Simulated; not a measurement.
# Ge, the end x = 1 of the diamond Si-Ge line (64 atoms): from LDA to hybrid functionals, part 3 of 3

Aim: see how levels and forces of Ge, the end x = 1 of the diamond Si-Ge line (64 atoms) change from semilocal to hybrid functionals, and at what cost.

Kohn-Sham DFT, PBE, PAW (set soft_2), plane waves.

The cell: 64 Ge. The host structure and its lattice constant were typed by rule, without a check against the phase diagram. Only the Γ point is sampled, in a cell whose shortest periodic width is 12 Å.

So far. Step 6 (Functional PBEsol): Forces differ from the reference by 16 meV/Å r.m.s., 6.8 % of their size; the pressure by -2.5 GPa. Step 8 (Another setting: scf.eigensolver.kind = "davidson"): Forces differ from the reference by 0.004 meV/Å r.m.s., 0.0019 % of their size. It took 30 s and 10 cycles; the reference's time can't be set against it, since the two runs asked for unlike analyses.

## Step 10: The reference in detail (continued)

Valence density in the ac plane at fractional y = 0.001, with atoms of Ge within 0.2 Å of it. It is the smooth field of the valence electrons, not physical close to the nuclei.

Ten steps, logarithmic in the rise over the least value, from '_' (0 e/Å³) to '@' (35 e/Å³), each cell a mean:
```
%%++::..__________________..--**%%++::..__________________..--##
--::..____________________....::::....____________________....::
________________________________________________________________
____________........________________________........____________
__________..::--==--..____________________..::====--..__________
__________..--%%@@**::..__________________..==%%@@**::..________
__________..--##%%++::..__________________..--##%%++::..________
__________....::::::..____________________....::::....__________
________________________________________________________________
....________________________........________________________....
==--..____________________..::====--..____________________..::==
@@**::..__________________..==%%@@**::..__________________..==%%
%%++::..__________________..--##%%++::..__________________..--##
::::..____________________....::::::..____________________....::
________________________________________________________________
____________........________________________........____________
__________..::====--..____________________..::====--..__________
__________..==%%@@**::..__________________..==%%@@**::..________
__________..--##%%++::..__________________..--##%%++::..________
__________....::::....____________________....::::....__________
________________________________________________________________
....________________________........__________________________..
==::..____________________..::==++--..____________________..::--
@@**::..__________________..==%%@@**::..__________________..==%%
```
Columns run along a (11.5 Å), rows up along c (11.5 Å). Atoms in or near the plane, at fractional coordinates: Ge at (0.00, 0.00), Ge at (0.25, 0.25), Ge at (0.00, 0.50), Ge at (0.25, 0.75), Ge at (0.50, 0.00), Ge at (0.75, 0.25), Ge at (0.50, 0.50), Ge at (0.75, 0.75).

Löwdin charges run from +0.01 to +0.02 e, about a mean that is the spilled charge alone. Within 0.4 eV of the Fermi level the largest share is Ge p (62 % of the projected weight).

## Step 11: Structure statistics

Bonds and neighbours are counted at the geometry of the runs.

Density 5.05 g/cm³, 23.89 Å³ an atom.

Pair distribution function in bins of 0.2 Å:

```csv
r (Å),total
2.40,3.31
2.60,2.79
2.80,0.00
3.00,0.00
3.20,0.00
3.40,0.00
3.60,0.00
3.80,0.00
4.00,5.65
4.20,1.21
4.40,0.00
4.60,0.10
4.80,4.91
5.00,0.00
5.20,0.00
5.40,0.00
5.60,0.06
5.80,1.65
6.00,0.00
6.20,2.32
6.40,0.57
6.60,0.00
6.80,0.00
7.00,4.27
7.20,0.31
7.40,2.00
7.60,0.72
7.80,0.00
```

Bonds by pair of elements; cutoffs follow the first minimum of g(r), held within bounds set by covalent radii, and pairs that aren't listed don't count as bonded:

```csv
pair A-B,cutoff (Å),bonds,mean length (Å),spread (Å),shortest (Å),B about A,A about B
Ge-Ge,2.93,128,2.50,0.029,2.41,4,4
```

How many atoms have how many bonded neighbours:

```csv
element,mean,4
Ge,4,64
```

Rings of the network by King's shortest-path rule, up to 12 atoms, one path for each pair of neighbours; H, halogens, alkali and alkaline-earth atoms are left out, and the last column divides by all other atoms, bonded or not:

```csv
ring size (atoms),rings,per network atom
6,128,2
```

Counting bonds as in the table, all Ge atoms have 4 bonded neighbours. All rings counted have 6 atoms.

The surroundings of Ge57, which bears the longest force, nearest first, numbered as they follow in the input and with coordinates relative to it.

```csv
atom,x,y,z,distance (Å),bonds,Löwdin charge (e),Fx,Fy,Fz (eV/Å)
Ge57,0.00,0.00,0.00,0.00,4,0.02,-0.73,-0.30,-0.32
Ge58,1.32,1.43,1.42,2.41,4,0.02,0.63,0.12,0.28
Ge36,1.41,-1.42,-1.46,2.48,4,0.02,-0.44,-0.43,-0.07
Ge22,-1.52,1.38,-1.47,2.52,4,0.02,0.13,0.27,0.17
Ge16,-1.53,-1.44,1.41,2.53,4,0.02,0.29,-0.07,0.15
Ge63,2.77,2.86,-0.02,3.98,4,0.01,0.13,0.17,0.01
Ge61,2.82,-0.01,2.84,4.01,4,0.01,-0.19,-0.10,-0.03
Ge53,2.82,-0.02,-2.88,4.03,4,0.02,-0.10,0.27,-0.49
Ge47,2.81,-2.89,-0.06,4.03,4,0.02,-0.09,-0.25,0.06
Ge59,-0.09,2.85,2.86,4.03,4,0.02,0.10,0.13,0.15
Ge51,-0.07,2.86,-2.92,4.09,4,0.02,-0.22,-0.11,0.19
Ge43,-0.07,-2.92,2.87,4.09,4,0.02,-0.35,0.17,-0.24
Ge35,-0.10,-2.89,-2.92,4.11,4,0.02,0.07,0.22,0.28
Ge31,-2.95,2.87,-0.03,4.12,4,0.02,0.05,-0.24,-0.17
Ge29,-2.97,-0.04,2.88,4.14,4,0.02,0.30,0.12,-0.04
Ge15,-3.00,-2.86,0.00,4.15,4,0.02,0.23,-0.36,-0.09
Ge21,-2.97,-0.02,-2.91,4.16,4,0.01,-0.01,-0.15,-0.01
```

The column of bonds counts only the pairs Ge-Ge within 2.93 Å; other neighbours, such as metal atoms beside each other in a compound, aren't counted, and periodic images can show an atom twice.

## Step 12: What came out

- free energy per atom: -4294.8506 eV/atom
- density: 5.049 g/cm³
- pressure: 2.273 GPa
- r.m.s. force component: 0.2308 eV/Å
- wall time of the 6 DFT runs: 9 min

**Reading.** Of the numerical variants, scf.eigensolver.kind = "davidson" (0.0019 %) stays within 1 % of the reference. Among the changes of functional, dispersion, potentials or spin set against this reference, functional HSE06 moves the forces most, by 60 meV/Å r.m.s. (26 %).

Levels near the Fermi energy are neither full nor empty under the smearing, so no gap is quoted. Counting bonds as in the table, all Ge atoms have 4 bonded neighbours.

**Limits.** The geometry was built by rule, was displaced at random and isn't relaxed at this level: its force components are 0.23 eV/Å r.m.s. The pressure of 2.3 GPa belongs to a cell and atoms that aren't relaxed at this level.

Wall times in the study that this comes from, which may hold more runs than are used here (SCF and DOS, Ge, 64 atoms, k-mesh 1×1×1), all on 4 threads of Intel Xeon 6975P-C (Granite Rapids), shared host:

| level | cutoff | runs | wall time |
| --- | --- | --- | --- |
| PBE | 420 eV | 2 | 17 to 30 s each |
| HSE06 | 420 eV | 1 | 6.9 min |
| r2SCAN | 500 eV | 1 | 49 s |
| LDA | 420 eV | 1 | 16 s |
| PBEsol | 420 eV | 1 | 18 s |

[Logs are printed without paths, hosts, clocks, repeated set-up lines and the standing remarks that a program may print on its own settings, such as how far it seeks lower states.]

[Hosts, paths, dates, database ids (printed as entryN), source tags and the programs' standing remarks are cut or masked in the printed files.]
